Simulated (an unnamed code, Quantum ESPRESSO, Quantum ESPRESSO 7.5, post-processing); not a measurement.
# Screening and band shifts of 1T-VO2, 1 layer

Aim: how 1T-VO2, 1 layer screens a field along its normal, and what the field does to its bands.

Program: Quantum ESPRESSO 7.5. Level of theory: plane-wave DFT, LDA, GBRV ultrasoft pseudopotentials (geometry and cross-check by the unnamed code with PAW datasets; geometry under PBE). Results are calculated unless marked as measured.

Most raw output is cut from this account.

## 1. The starting structure

The cell holds 3 atoms: 2 O and 1 V. Its edges and angles: a = 2.965 Å, b = 2.965 Å, c = 19.282 Å, α = 90.0°, β = 90.0°, γ = 120.0°. It derives from VO2. Vacuum lies along c.

This sheet is a model structure: its symmetry is held, and its stability is not tested here.

## 2. Relaxation with the unnamed code

A relaxation in the unnamed code fixes the structure of this slab for the runs on it.

Contents of input.yaml:

```yaml
crystal:
  lattice:
    - [2.964731, 0.0, 0.0]
    - [-1.4823655, 2.5675323614, 0.0]
    - [0.0, 0.0, 19.2815541772]
  atoms:
    - { symbol: O, position: [0.6666666667, 0.3333333333, 0.4408358331] }
    - { symbol: V, position: [0.0, 0.0, 0.5], spin: 1.0 }
    - { symbol: O, position: [0.3333333333, 0.6666666667, 0.5591641669] }
magnetization:
  spin_polarized: true
kpoints:
  mp_grid: { grid: [12, 12, 1] }
hamiltonian:
  xc: pbe
scf:
  occupations: { method: fermi_dirac, width: 0.05 }
  convergence: { dr2_threshold: 1.0e-08 }
efield:
  axis: 3
  dipole_correction: true
  ramp_position: 0.97
  ramp_width: 0.04
relax:
  f_tol: 0.01
  cell: { fix: [c, alpha, beta] }
output:
  write_potential: true
  write_density: true
  volumetric_format: npy
```

On the command line:

```sh
dft run input.yaml --threads 4 --pin off --max-ram 8192MiB --backend cpu --events-out ev --progress --plain --runs-dir out
```

Elapsed: 30 s, on 4 threads of Arm Neoverse V1, shared host; peak memory 0.46 GiB; 1.9 min of CPU time.

Relaxation path:

```csv
step,energy less that of the first step (eV),largest force component (eV/Å),pressure (GPa),volume (Å³)
1,0.0000,2.7887,-6.26,146.77
2,-0.5368,0.7365,-2.47,145.10
3,-0.5857,0.2174,-1.17,143.22
4,-0.6062,0.0749,0.05,139.79
5,-0.6074,0.0110,0.03,139.27
6,-0.6075,0.0003,0.01,139.23
7*,-0.6016,0.0002,-0.06,139.23
8,-0.6020,0.0008,0.00,138.94
9*,-0.6015,0.0007,0.00,138.94
```

Relaxation steps marked * repeat the geometry before them on a plane-wave basis chosen anew for their cell, so energy and pressure can jump there.

Forces are held to the 6 operations that the run works with; a distortion that breaks them can't arise in this run.

```csv
cell as run,before,after,change
a (Å),2.965,2.884,-2.7 %
b (Å),2.965,2.884,-2.7 %
```

The atoms that moved most (Å, along periodic axes as changes of fractional coordinates times the final cell, across vacuum about the mean position):

```csv
atom,dx,dy,dz,length
O3,0.000,0.000,-0.145,0.145
O1,0.000,0.000,0.145,0.145
```

The relaxed structure:

```xyz
3
Lattice="2.8845 0.0000 0.0000 -1.4422 2.4981 0.0000 0.0000 0.0000 19.2816" Properties=species:S:1:pos:R:3
O     1.4422    0.8327    8.6450
V     0.0000    0.0000    9.6408
O     0.0000    1.6654   10.6366
```

Numbers from this step:

```
free energy                     : -4048.9360 eV
energy at zero smearing         : -4048.9289 eV
smearing term TS                : 0.01423 eV
Fermi energy                    : -2.814 eV
magnetization                   : 1.0000 μB
absolute magnetization          : 1.097 μB
site moments                    : -0.01393, 0.7883, -0.01393 μB
symmetry operations             : 6
work function of the upper face : 6.516 eV
work function of the lower face : 6.516 eV
dipole along the normal         : -2.77e-6 e·Å
```

## 3. Ground state: no field

The zero-field run is the reference. tefield and dipfield are on already, so that all runs share k-points and boundary.

Level of this step: plane-wave DFT, LDA, GBRV ultrasoft pseudopotentials (Quantum ESPRESSO 7.5).

Contents of f0.in:

```
&control
  prefix = 'f0'
  outdir = './out'
  pseudo_dir = './pseudo'
  calculation = 'scf'
  tprnfor = .true.
  tefield = .true.
  dipfield = .true.
/
&system
  ibrav = 0
  nat = 3
  ntyp = 2
  ecutwfc = 40
  ecutrho = 200
  occupations = 'smearing'
  smearing = 'fd'
  degauss = 0.004
  edir = 3
  emaxpos = 0.97
  eopreg = 0.04
  eamp = 0.0
  nspin = 2
  starting_magnetization(2) = 0.17
/
&electrons
  conv_thr = 1e-09
  mixing_beta = 0.4
  electron_maxstep = 120
  mixing_mode = 'plain'
/
ATOMIC_SPECIES
  O   15.9990  o_lda_v1.2.uspp.F.UPF
  V   50.9415  v_lda_v1.4.uspp.F.UPF
CELL_PARAMETERS angstrom
  2.88449999302507 -0.00000000000000 -0.00000000000000
  -1.44224999651254 2.49805027117575 -0.00000000000000
  -0.00000000000000 -0.00000000000000 19.28155417720000
ATOMIC_POSITIONS crystal
  O   0.666666666667 0.333333333333 0.448355595993
  V   0.000000000000 -0.000000000000 0.500000002581
  O   0.333333333333 0.666666666667 0.551644401427
K_POINTS automatic
  12 12 1 0 0 0
```

On the command line:

```sh
OMP_NUM_THREADS=1 mpirun -n 4 pw.x -nk 4 -in f0.in > f0.out
```

Numbers from this step:

| Item | Value |
| --- | --- |
| free energy | -2855.1168 eV |
| energy at zero smearing | -2855.1082 eV |
| Fermi energy | -3.101 eV |
| magnetization | 1 μB |
| absolute magnetization | 1.05 μB |
| dipole along the normal | 0 e·Å |
| site moments | 7.00e-4, 0.7643, 7.00e-4 μB |

By routine:

```csv
routine,calls
PWSCF,1
electrons,1
c_bands,15
cegterg,555
h_psi,1595
fftw,53915
vloc_psi,1595
sum_band,15
calbec,2298
h_psi:calbec,1595
add_vuspsi,1595
s_psi,1595
init_run,1
wfcinit,1
```

The run needed 15 iterations to bring the estimated error under 1e-09 Ry; the largest force on any atom, held or free, is 0.75 eV/Å. The cell keeps a moment of 1.0 μB.

## 4. Potential by pp.x

plot_num = 11 writes the bare and Hartree potential. It leaves out exchange and correlation, which fade slowly, so it flattens close to the surface.

Contents of f0.pot.in:

```
&inputpp
  prefix = 'f0'
  outdir = './out'
  filplot = 'f0.pot.dat'
  plot_num = 11
/
```

On the command line:

```sh
OMP_NUM_THREADS=1 mpirun -n 4 pp.x -in f0.pot.in > f0.pot.out
```

Numbers from this step:

```
work function of the upper face                                       : 6.809 eV
slope of the potential above                                          : -2.78e-6 eV/Å
upper vacuum line continued to the top atoms, over the Fermi level    : 6.809 eV
work function of the lower face                                       : 6.809 eV
slope of the potential below                                          : 8.37e-8 eV/Å
lower vacuum line continued to the bottom atoms, over the Fermi level : 6.809 eV
```

The vacuum is flat to 0.1 meV/Å, so its level is well defined. Inside the slab the curve depends on the local part of the pseudopotentials; only the vacuum level has a meaning of its own.

## 5. Bands along a path: no field

A bands run reads the converged density and follows the path given under K_POINTS.

f0.bands.in is the input of step 3 with these lines changed:

```diff
@@ -1,7 +1,6 @@
 &control
-  prefix = 'f0'
+  prefix = 'f0.bands'
   outdir = './out'
   pseudo_dir = './pseudo'
-  calculation = 'scf'
-  tprnfor = .true.
+  calculation = 'bands'
   tefield = .true.
@@ -22,2 +21,3 @@
   eamp = 0.0
+  nbnd = 18
   nspin = 2
@@ -26,6 +26,6 @@
 &electrons
-  conv_thr = 1e-09
+  conv_thr = 1e-07
   mixing_beta = 0.4
   electron_maxstep = 120
-  mixing_mode = 'plain'
+  mixing_mode = 'local-TF'
 /
@@ -42,3 +42,7 @@
   O   0.333333333333 0.666666666667 0.551644401427
-K_POINTS automatic
-  12 12 1 0 0 0
+K_POINTS crystal_b
+4
+  0.0000000000 0.0000000000 0.0000000000 14
+  0.5000000000 0.0000000000 0.0000000000 14
+  0.3333333333 0.3333333333 0.0000000000 14
+  0.0000000000 0.0000000000 0.0000000000 1
```

On the command line:

```sh
cp -r out/f0.save out/f0.bands.save
cp out/f0.xml out/f0.bands.xml
OMP_NUM_THREADS=1 mpirun -n 4 pw.x -nk 4 -in f0.bands.in > f0.bands.out
```

Band numbers count within the set of bands kept for display. Electronic bands along the path, in eV, zero at the Fermi level; # counts the bands kept:

```csv
point,up #6,up #7,up #8,up #9,down #6,down #7,down #8,down #9
Γ,-2.33,-0.71,-0.71,1.12,-2.31,0.19,0.19,1.96
halfway,-2.31,-0.22,0.24,0.95,-2.27,0.53,1.03,1.79
M,-3.04,-0.38,0.23,0.62,-2.99,0.42,1.12,1.50
halfway,-3.18,-0.23,0.39,0.65,-3.10,0.67,1.21,1.43
K,-3.58,-0.30,0.67,0.67,-3.51,0.70,1.40,1.40
halfway,-2.32,0.00,0.34,0.81,-2.27,0.84,1.00,1.68
Γ,-2.33,-0.71,-0.71,1.12,-2.31,0.19,0.19,1.96
```

## 6. SCF with pw.x: field 0.1 V/Å

eamp is the field in Hartree atomic units (1 a.u. = 51.42 V/Å). With dipfield on, it is the field in the vacuum beside an isolated sheet. The run starts from the density of the one before.

f1.in is the input of step 3 with these lines changed:

```diff
@@ -1,3 +1,3 @@
 &control
-  prefix = 'f0'
+  prefix = 'f1'
   outdir = './out'
@@ -21,3 +21,3 @@
   eopreg = 0.04
-  eamp = 0.0
+  eamp = 0.00194469
   nspin = 2
@@ -30,2 +30,3 @@
   mixing_mode = 'plain'
+  startingpot = 'file'
 /
```

On the command line:

```sh
cp -r out/f0.save out/f1.save
OMP_NUM_THREADS=1 mpirun -n 4 pw.x -nk 4 -in f1.in > f1.out
```

Hardware: 4 MPI ranks.

Read from the output:

- free energy: -2855.1174 eV
- energy at zero smearing: -2855.1088 eV
- Fermi energy: -3.085 eV
- dipole along the normal: 0.01226 e·Å

The dipole goes from 0.0000 to 0.0123 e Å, 0.1226 e Å per V/Å.

## 7. Electrostatic potential

Contents of f1.pot.in:

```
&inputpp
  prefix = 'f1'
  outdir = './out'
  filplot = 'f1.pot.dat'
  plot_num = 11
/
```

On the command line:

```sh
OMP_NUM_THREADS=1 mpirun -n 4 pp.x -in f1.pot.in > f1.pot.out
```

This step gave:

| Quantity | Value |
| --- | --- |
| slope of the potential above | 0.10000 eV/Å |
| upper vacuum line continued to the top atoms, over the Fermi level | 6.755 eV |
| slope of the potential below | 0.10000 eV/Å |
| lower vacuum line continued to the bottom atoms, over the Fermi level | 6.864 eV |

The slope in the vacuum is 0.100 eV/Å for an applied 0.10 V/Å, as it should be.

## 8. Self-consistent run: field 0.2 V/Å

f2.in is the input of step 6 with these lines changed:

```diff
@@ -1,3 +1,3 @@
 &control
-  prefix = 'f1'
+  prefix = 'f2'
   outdir = './out'
@@ -21,3 +21,3 @@
   eopreg = 0.04
-  eamp = 0.00194469
+  eamp = 0.00388938
   nspin = 2
```

On the command line:

```sh
cp -r out/f0.save out/f2.save
OMP_NUM_THREADS=1 mpirun -n 4 pw.x -nk 4 -in f2.in > f2.out
```

This step gave:

| Item | Value |
| --- | --- |
| free energy | -2855.1192 eV |
| energy at zero smearing | -2855.1107 eV |
| Fermi energy | -3.069 eV |
| dipole along the normal | 0.02453 e·Å |
| site moments | 8.00e-4, 0.7643, 7.00e-4 μB |

The dipole goes from 0.0000 to 0.0245 e Å, 0.1226 e Å per V/Å.

## 9. Electrostatic potential

Contents of f2.pot.in:

```
&inputpp
  prefix = 'f2'
  outdir = './out'
  filplot = 'f2.pot.dat'
  plot_num = 11
/
```

On the command line:

```sh
OMP_NUM_THREADS=1 mpirun -n 4 pp.x -in f2.pot.in > f2.pot.out
```

Numbers from this step:

```
slope of the potential above                                          : 0.2000 eV/Å
upper vacuum line continued to the top atoms, over the Fermi level    : 6.701 eV
slope of the potential below                                          : 0.2000 eV/Å
lower vacuum line continued to the bottom atoms, over the Fermi level : 6.919 eV
```

The slope in the vacuum is 0.200 eV/Å for an applied 0.20 V/Å, as it should be.

## 10. Bands along a path: field 0.2 V/Å

f2.bands.in is the input of step 5 with these lines changed:

```diff
@@ -1,3 +1,3 @@
 &control
-  prefix = 'f0.bands'
+  prefix = 'f2.bands'
   outdir = './out'
@@ -20,3 +20,3 @@
   eopreg = 0.04
-  eamp = 0.0
+  eamp = 0.00388938
   nbnd = 18
```

On the command line:

```sh
cp -r out/f2.save out/f2.bands.save
cp out/f2.xml out/f2.bands.xml
OMP_NUM_THREADS=1 mpirun -n 4 pw.x -nk 4 -in f2.bands.in > f2.bands.out
```

Band numbers count within the set of bands kept for display. The electronic bands at the labelled points (eV, zero at the Fermi level; # counts the bands kept):

```csv
point,up #6,up #7,up #8,up #9,down #6,down #7,down #8,down #9
Γ,-2.33,-0.71,-0.71,1.12,-2.31,0.19,0.19,1.96
halfway,-2.31,-0.22,0.24,0.95,-2.27,0.53,1.03,1.79
M,-3.04,-0.38,0.23,0.62,-2.98,0.42,1.12,1.50
halfway,-3.18,-0.23,0.39,0.65,-3.10,0.67,1.21,1.43
K,-3.58,-0.30,0.66,0.67,-3.51,0.70,1.39,1.40
halfway,-2.32,0.00,0.34,0.81,-2.27,0.84,1.00,1.68
Γ,-2.33,-0.71,-0.71,1.12,-2.31,0.19,0.19,1.96
```

Upper empty bands that drop with the field can be states of the vacuum, held by the sawtooth; they depend on the cell's width.

## 11. Self-consistent run: field 0.3 V/Å

f3.in is the input of step 8 with these lines changed:

```diff
@@ -1,3 +1,3 @@
 &control
-  prefix = 'f2'
+  prefix = 'f3'
   outdir = './out'
@@ -21,3 +21,3 @@
   eopreg = 0.04
-  eamp = 0.00388938
+  eamp = 0.00583407
   nspin = 2
```

On the command line:

```sh
cp -r out/f0.save out/f3.save
OMP_NUM_THREADS=1 mpirun -n 4 pw.x -nk 4 -in f3.in > f3.out
```

This step gave:

| Quantity | Value |
| --- | --- |
| free energy | -2855.1223 eV |
| energy at zero smearing | -2855.1137 eV |
| Fermi energy | -3.054 eV |
| dipole along the normal | 0.03681 e·Å |

The dipole goes from 0.0000 to 0.0368 e Å, 0.1227 e Å per V/Å.

## 12. Potential by pp.x

Contents of f3.pot.in:

```
&inputpp
  prefix = 'f3'
  outdir = './out'
  filplot = 'f3.pot.dat'
  plot_num = 11
/
```

On the command line:

```sh
OMP_NUM_THREADS=1 mpirun -n 4 pp.x -in f3.pot.in > f3.pot.out
```

This step gave:

```
slope of the potential above                                          : 0.3000 eV/Å
upper vacuum line continued to the top atoms, over the Fermi level    : 6.648 eV
slope of the potential below                                          : 0.3000 eV/Å
lower vacuum line continued to the bottom atoms, over the Fermi level : 6.975 eV
```

The slope in the vacuum is 0.300 eV/Å for an applied 0.30 V/Å, as it should be.

Each curve counts from the Fermi level of its own run.

The runs together. Table of potential energy by z:

```csv
z (Å),potential at 0 V/Å (eV),potential at 0.1 V/Å (eV),potential at 0.2 V/Å (eV),potential at 0.3 V/Å (eV)
0,6.81,6.40,6.00,5.60
1,6.81,6.10,5.39,4.68
2,6.81,6.20,5.59,4.98
3,6.81,6.30,5.79,5.28
4,6.81,6.40,5.99,5.58
5,6.81,6.50,6.19,5.88
6,6.81,6.60,6.39,6.18
7,6.75,6.64,6.53,6.41
8,4.08,4.04,4.01,3.98
9,-11.1,-11.1,-11.1,-11.1
10,-14.9,-14.9,-14.9,-14.9
11,-1.31,-1.29,-1.27,-1.25
12,6.64,6.72,6.81,6.90
13,6.80,6.99,7.17,7.35
14,6.81,7.09,7.37,7.66
15,6.81,7.19,7.57,7.96
16,6.81,7.29,7.77,8.26
17,6.81,7.39,7.97,8.56
18,6.81,7.49,8.17,8.86
19,6.81,6.97,7.13,7.29
```

## 13. Band structure: field 0.3 V/Å

f3.bands.in is the input of step 10 with these lines changed:

```diff
@@ -1,3 +1,3 @@
 &control
-  prefix = 'f2.bands'
+  prefix = 'f3.bands'
   outdir = './out'
@@ -20,3 +20,3 @@
   eopreg = 0.04
-  eamp = 0.00388938
+  eamp = 0.00583407
   nbnd = 18
```

On the command line:

```sh
cp -r out/f3.save out/f3.bands.save
cp out/f3.xml out/f3.bands.xml
OMP_NUM_THREADS=1 mpirun -n 4 pw.x -nk 4 -in f3.bands.in > f3.bands.out
```

Band numbers count within the set of bands kept for display. Electronic bands along the path, in eV, zero at the Fermi level; # counts the bands kept:

```csv
point,up #6,up #7,up #8,up #9,down #6,down #7,down #8,down #9
Γ,-2.33,-0.71,-0.71,1.12,-2.31,0.19,0.19,1.96
halfway,-2.31,-0.22,0.24,0.95,-2.27,0.53,1.03,1.79
M,-3.04,-0.38,0.23,0.62,-2.98,0.42,1.12,1.50
halfway,-3.18,-0.23,0.39,0.65,-3.10,0.67,1.21,1.43
K,-3.57,-0.30,0.66,0.67,-3.51,0.70,1.39,1.40
halfway,-2.32,0.00,0.34,0.81,-2.27,0.84,1.00,1.68
Γ,-2.33,-0.71,-0.71,1.12,-2.31,0.19,0.19,1.96
```

Upper empty bands that drop with the field can be states of the vacuum, held by the sawtooth; they depend on the cell's width.

## 14. Density by pp.x

The density shows how far the electrons spill into the vacuum.

Contents of f0.rho.in:

```
&inputpp
  prefix = 'f0'
  outdir = './out'
  filplot = 'f0.rho.dat'
  plot_num = 0
/
```

On the command line:

```sh
OMP_NUM_THREADS=1 mpirun -n 4 pp.x -in f0.rho.in > f0.rho.out
```

Numbers from this step:

```
electrons by integration : 25.00 e
```

Mean over planes. Valence density, planar mean against z:

```csv
z (Å),"valence density, planar mean (e/Å³)"
6.0,1.1e-4
6.5,7.1e-4
7.0,0.00469
7.5,0.0318
8.0,0.227
8.5,0.928
9.0,0.944
9.5,1.72
10.0,1.37
10.5,1.03
11.0,0.597
11.5,0.0974
12.0,0.0136
12.5,0.00204
13.0,3.1e-4
13.5,5.0e-5
```

Valence density in the ca plane at fractional y = 0.333, with atoms of O within 0.2 Å of it. It is the smooth field of the valence electrons, not physical close to the nuclei.

Ten steps, logarithmic in the rise over the least value, from '0' (0.0 e/Å³) to '9' (6.1 e/Å³), each cell a mean:
```
00000000000000000024665433321000000000000000
00000000000000000136997432210000000000000000
00000000000000000147998532110000000000000000
00000000000000000136887432211000000000000000
00000000000000000024555433331000000000000000
00000000000000000012334555542100000000000000
00000000000000000001234555543100000000000000
00000000000000000012344554432100000000000000
```
Columns run along c (16.0 Å, from fractional 0.06 to 0.89 of the cell), rows up along a (2.9 Å). Atoms in or near the plane, at fractional coordinates: O at (0.45, 0.67).

The density integrates to 25.000 electrons, as the 25 of the input ask.

## 15. Density by pp.x

Contents of f2.rho.in:

```
&inputpp
  prefix = 'f2'
  outdir = './out'
  filplot = 'f2.rho.dat'
  plot_num = 0
/
```

On the command line:

```sh
OMP_NUM_THREADS=1 mpirun -n 4 pp.x -in f2.rho.in > f2.rho.out
```

## 16. Charge moved by a field of 0.2 V/Å

This step gave:

* largest charge moved across a plane: 0.001033 e/Å²
* dipole step: -0.6159 eV

Table of planar mean by z:

```csv
z (Å),planar mean (e/Å³)
4.0,4.3e-8
4.5,1.6e-7
5.0,6.7e-7
5.5,2.7e-6
6.0,1.1e-5
6.5,4.2e-5
7.0,1.5e-4
7.5,4.4e-4
8.0,7.9e-4
8.5,3.6e-4
9.0,2.5e-4
9.5,3.5e-5
10.0,-2.6e-5
10.5,-3.4e-4
11.0,-6.5e-4
11.5,-6.7e-4
12.0,-2.8e-4
12.5,-8.3e-5
13.0,-2.2e-5
13.5,-5.2e-6
14.0,-1.2e-6
14.5,-2.9e-7
15.0,-6.1e-8
```

Running integral, electrons below z against z:

```csv
z (Å),"running integral, electrons below z (e/Å²)"
4.5,7.0e-8
5.0,2.8e-7
5.5,1.1e-6
6.0,4.5e-6
6.5,1.8e-5
7.0,6.7e-5
7.5,2.2e-4
8.0,5.6e-4
8.5,8.5e-4
9.0,0.00101
9.5,0.00103
10.0,0.00102
10.5,9.0e-4
11.0,6.8e-4
11.5,3.1e-4
12.0,9.8e-5
12.5,2.6e-5
13.0,6.5e-6
13.5,1.5e-6
14.0,3.6e-7
14.5,8.4e-8
```

## 17. Polarisability from the dipole between 0 and 0.1 V/A

Numbers from this step:

| Item | Value |
| --- | --- |
| change of slope in the vacuum | 0.10000 eV/Å |
| polarisability a cell | 1.766 Å³ |
| sheet polarisability 4πα/A | 3.079 Å |

(Part 1 of 2 ends here.)

[Logs are printed without paths, hosts, clocks, repeated set-up lines and the standing remarks that a program may print on its own settings, such as how far it seeks lower states.]

[Hosts, paths, dates, database ids (printed as entryN), source tags and the programs' standing remarks are cut or masked in the printed files.]

[Maps of the electrostatic potential energy from the unnamed code leave out the sawtooth potential of an applied field or a dipole correction, so their vacuum need not be flat; planar profiles and work functions include it.]
